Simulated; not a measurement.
### Phonon-limited resistivity of NbInAu in the AlB2 type

The structure is hexagonal, space group P-6m2 (No. 187). Conventional cell: a = 4.683 Å, b = 4.683 Å, c = 3.035 Å, α = 90.00°, β = 90.00°, γ = 120.00°. Nearest to Nb lie 2 Nb at 3.03 Å and 6 In at 3.10 Å and 6 Au at 3.10 Å. Nearest to In lie 3 Au at 2.70 Å and 2 In at 3.03 Å and 6 Nb at 3.10 Å. Au has 3 In at 2.70 Å and 2 Au at 3.03 Å and 6 Nb at 3.10 Å nearest. Farther neighbours are not listed.

| Quantity | Value |
| --- | --- |
| method | DFT PBE, scalar-relativistic, plane waves, PAW; PAW set soft_1 |
| program | unnamed code |
| settings of one run | cutoff 420 eV, 6×6×9 k-mesh, Methfessel-Paxton occupations, smearing width 0.2 eV, 12×12×16 scattering mesh, 3×3×3 q-mesh, PAW set soft 1 |
| cost | 9 runs, 26 min in all on 4 threads of Arm Neoverse V1, shared host (the runs of this entry) |
| notes | The structure was built from a prototype and need not be the compound’s stable phase. The resistivity is not converged: the component that moves most changes by 30 % between the two finest meshes at 300 K. No spin–orbit coupling, which matters for Au. The structure is a hand-built model. At 800 K the mean free path from ρℓ/ρ falls to about 0.70 nm in the direction where it is shortest, a few atomic spacings, where real metals begin to saturate below the Boltzmann values. In the run quoted no mode is imaginary at the wavevectors of the 3×3×3 mesh; wavevectors off that mesh are interpolated. Only scattering by harmonic phonons counts; impurities, grain boundaries and thermal expansion are left out. The structure was built by hand as an ordered model, and its stability against other phases was not tested. |
| run | PBE, q 3×3×3, k 6×6×9, scattering 12×12×16 |
| coupling constant λ | 0.830 |
| log mean phonon energy ħω_log | 9.18 meV |
| states at the Fermi level | 1.55 states/eV/spin/cell |
| resistivity at 300 K | 80.5, 80.5, 101 μΩ cm (xx, yy, zz) |
| Drude plasma energy | 3.09, 3.09, 3.04 eV (xx, yy, zz) |
| resistivity times mean free path | 14.9, 14.9, 16.1 × 10⁻¹⁶ Ω m² (xx, yy, zz) |
| change between its two finest scattering meshes | λ 16 %, resistivity at 300 K 30 % |
| time of that run | 15 min |

On the last rung that gave a resistivity at the base settings (q 3×3×3, k 6×6×9, scattering 12×12×16), NbInAu in the AlB2 type has λ = 0.83 and a phonon-limited resistivity of 87.5 μΩ cm at 300 K.

[Hosts, paths, dates, database ids (printed as entryN), source tags and the programs' standing remarks are cut or masked in the printed files.]
